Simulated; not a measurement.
# Random alloy of the monoclinic HfO2-TiO2 line, x = 0.0625 (96 atoms), relaxed: mesh and functional compared

Which bonds does the relaxation leave, and how do the Kohn-Sham gap, forces and pressure change with k-mesh and functional?

Calculated with an electronic-structure code: Kohn-Sham DFT, PBE, PAW (set soft_2), plane waves; cutoff 420 eV, k-mesh 2×2×2, fermi-dirac smearing of 0.025 eV.

**The cell**

The cell holds 96 atoms: 30 Hf, 64 O and 2 Ti. Its edges and angles: a = 10.248 Å, b = 10.347 Å, c = 10.606 Å, α = 90.0°, β = 99.6°, γ = 90.0°. It derives from HfO2 (monoclinic HfO2-TiO2) and TiO2, repeated 2×2×2. Monoclinic HfO2-TiO2: 96 atoms, 2 of 32 Hf sites given to Ti at random, cell and internal coordinates interpolated linearly between the end members (Vegard's rule); not relaxed, displaced by a Gaussian of 0.02 Å. Lattice constants are starting values near those of PBE.

Cell and atoms were relaxed with PBE. The walk converged after 11 steps by the program's count, with a largest force component of 0.00266 eV/Å; it began at an r.m.s. force component of 0.49 eV/Å. The edges went from 10.248, 10.347, 10.606 to 10.291, 10.390, 10.684 Å, and the volume from 11.551 to 11.730 Å³ an atom (+1.5 %).

The input of the reference single point:

```yaml
crystal:
  lattice:
    - [10.29054, 0.003, -0.0106]
    - [0.00303, 10.39031, 0.00091]
    - [-1.78706, 0.0004, 10.53336]
  atoms:
    - { symbol: Hf, position: [0.13709, 0.02071, 0.10442] }
    - { symbol: Hf, position: [0.36206, 0.27185, 0.14742] }
    - { symbol: Hf, position: [0.36405, 0.47913, 0.39803] }
    - { symbol: Hf, position: [0.13762, 0.22711, 0.35807] }
    [... 90 atom lines left out ...]
    - { symbol: O, position: [0.77354, 0.61881, 0.76357] }
    - { symbol: O, position: [0.72345, 0.87182, 0.98612] }
kpoints:
  mp_grid: { grid: [2, 2, 2] }
hamiltonian:
  xc: pbe
scf:
  occupations: { method: fermi_dirac, width: 0.025 }
output:
  forces: true
  stress: true
  populations: true
  dos:
    method: { smearing: { sigma: 0.08 } }
    de: 0.05
    projected: { site_lists: { Hf: [Hf], O: [O], Ti: [Ti] } }
  eigenvalues: true
  write_density: true
  write_potential: true
  volumetric_format: npy
```

**Bonds after relaxation**

Bonds by pair of elements; cutoffs follow the first minimum of g(r), held within bounds set by covalent radii, and pairs that aren't listed don't count as bonded:

| pair A-B | cutoff (Å) | bonds | mean length (Å) | spread (Å) | shortest (Å) | B about A | A about B |
| --- | --- | --- | --- | --- | --- | --- | --- |
| O-Hf | 2.82 | 210 | 2.16 | 0.08 | 2.03 | 3.28 | 7 |
| O-Ti | 2.77 | 14 | 2.11 | 0.166 | 1.86 | 0.219 | 7 |

How many atoms have how many bonded neighbours:

| element | mean | 3 | 4 | 7 |
| --- | --- | --- | --- | --- |
| Hf | 7 | 0 | 0 | 30 |
| O | 3.5 | 32 | 32 | 0 |
| Ti | 7 | 0 | 0 | 2 |

**Levels of theory**

Single points at the relaxed geometry:

```
functional  k-mesh  Kohn-Sham gap (eV)  pressure (GPa)  r.m.s. force component (eV/Å)  SCF cycles   time
       PBE   2×2×2               2.701           -0.01                          0.001          11   12 s
       PBE   3×3×2               2.701           -0.01                          0.001          11   16 s
       PBE   1×1×1               2.702            0.02                          0.007          11  5.1 s
     HSE06   1×1×1               4.280           -5.67                          0.096          24   76 s
    r2SCAN   2×2×2               3.046           -5.53                          0.043          11   19 s
    PBEsol   2×2×2               2.680           -7.15                          0.041          11   12 s
```

The gap is that between the highest filled and lowest empty Kohn-Sham level on the run's k-points. Cutoffs: 420 eV for PBE, HSE06 and PBEsol; 500 eV for r2SCAN.

**Findings**

The Kohn-Sham gap is 2.70 eV with PBE on the 2×2×2 mesh and 2.70 eV on 3×3×2. On the 1×1×1 mesh HSE06 changes the gap by +1.58 eV against PBE. Carrying that shift over to the 3×3×2 mesh gives 2.70 + 1.58 = 4.28 eV, an estimate that takes the shift to be alike at all k-points. On the reference's mesh the gap changes with r2SCAN by +0.34 eV and PBEsol by -0.02 eV. Against the reference the pressure changes with r2SCAN by -5.5 GPa and PBEsol by -7.1 GPa; a negative change means a smaller volume than PBE would take. The denser mesh moves the energy by -0.0 meV/atom and the pressure by -0.00 GPa.

Limits: All single points share the geometry relaxed with PBE. One random arrangement of the atoms on their sites. Spin–orbit coupling is left out, which matters for the levels of the heavy elements. In some runs the program notes that it cut back its plan to fit the GPU's memory, the exchange threshold is loose for the stress and the SCF threshold is loose for the stress.

Wall times in the study that this comes from, which may hold more runs than are used here (Hf15TiO32, 96 atoms), all on 1 × NVIDIA H100 80GB HBM3 with 5 threads of AMD EPYC 7R13 (Zen 3), shared host:

| run | level | k-mesh | cutoff | wall time |
| --- | --- | --- | --- | --- |
| SCF | PBE | 2×2×2 | 420 eV | 6.1 s |
| cell relaxation | PBE | 2×2×2 | 420 eV | 60 s |
| SCF and DOS | PBE | 2×2×2 | 420 eV | 12 s |
| SCF and DOS | PBE | 3×3×2 | 420 eV | 16 s |
| SCF and DOS | PBE | 1×1×1 | 420 eV | 5.1 s |
| SCF and DOS | HSE06 | 1×1×1 | 420 eV | 76 s |
| SCF and DOS | r2SCAN | 2×2×2 | 500 eV | 19 s |
| SCF and DOS | PBEsol | 2×2×2 | 420 eV | 12 s |

[Logs are printed without paths, hosts, clocks, repeated set-up lines and the standing remarks that a program may print on its own settings, such as how far it seeks lower states.]

[Hosts, paths, dates, database ids (printed as entryN), source tags and the programs' standing remarks are cut or masked in the printed files.]
